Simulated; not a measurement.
## TiS2 monolayer (1T): optical mode 4 Eg to Ag single part against strain, fitted and tested on a withheld row

System: TiS2 monolayer (1T), 1 Ti and 2 S in the cell. From the study “TiS2 monolayer (1T) under uniaxial strain along a, the zigzag direction, with the width clamped”.

Method: DFT LDA, scalar-relativistic, plane waves, PAW; PAW set soft_1. Settings shared by all rows: cutoff 420 eV, 15×15×1 k-mesh. The width is clamped, so the contraction across the strain that a free sheet shows is left out. These are harmonic frequencies at zero temperature: anharmonic shifts, linewidths and thermal expansion are left out. The starting cell was built on a prototype and not taken from a measurement. The PAW files were made for PBE; the program adapts parts of them to the functional of the run, but their partial waves stay those of PBE, an approximation that was not tested in this session. Only the zone centre was solved, so an instability at another wavevector cannot show here.

Optical modes are counted from below at rest and tracked from member to member by their patterns, and modes that stay within 0.3 cm⁻¹ of each other stand once; the cell is clamped and the atoms are relaxed; all runs use 15×15×1 k points and Methfessel-Paxton smearing of 0.2 eV.

Results; the value marked ? is withheld:

```
strain (%)  optical mode 4 Eg to Ag single part (cm⁻¹)
        -3                                      244.16
        -2                                      244.85
        -1                                      245.63
         0                                      246.38
         1                                           ?
         2                                      247.37
         3                                      247.85
         4                                      248.32
         5                                      248.72
```

**Question.** What optical mode 4 Eg to Ag single part should the row at strain = 1 % hold? Fit a suitable law to the other rows.

**Law.** A mode that keeps its pattern shifts smoothly with strain, linearly at first; a cubic holds the slope and its change. In symbols, ω = c0 + c1 x + c2 x² + c3 x³, x in %, with optical mode 4 Eg to Ag single part in cm⁻¹.

**Fit.** Least squares on 8 rows gives c0 = 246.293, c1 = 0.61156, c2 = -0.032867 and c3 = 0.0014983.

```
strain (%)  computed      fit  computed − fit
        -3    244.16  244.122           0.038
        -2    244.85  244.926          -0.076
        -1    245.63  245.647          -0.017
         0    246.38  246.293           0.087
         2    247.37  247.397          -0.027
         3    247.85  247.872          -0.022
         4    248.32  248.309           0.011
         5    248.72  248.716           0.004
```

At zero strain the mode shifts by 0.612 cm⁻¹, or 0.248 %, for each percent of strain.

**Prediction.** At strain = 1 % the law predicts 246.873 cm⁻¹. The computed value is 246.94 cm⁻¹, 0.067 above the prediction (under 0.1 % of it). The row lies between fitted rows, so this is an interpolation. The miss is 1.5 times the rms residual of the fit, 0.045.

Measured cost of this study's runs, whether or not they are used above (LDA, TiS2, 3 atoms, k-mesh 15×15×1, cutoff 420 eV), all on 4 threads of Arm Neoverse V1, shared host:

| run | runs | wall time |
| --- | --- | --- |
| cell relaxation | 2 | 13 to 15 s each |
| DFPT phonons | 9 | 67 s to 1.7 min each |
| relaxation of atoms | 8 | 20 to 26 s each |

[Logs are printed without paths, hosts, clocks, repeated set-up lines and the standing remarks that a program may print on its own settings, such as how far it seeks lower states.]

[Hosts, paths, dates, database ids (printed as entryN), source tags and the programs' standing remarks are cut or masked in the printed files.]
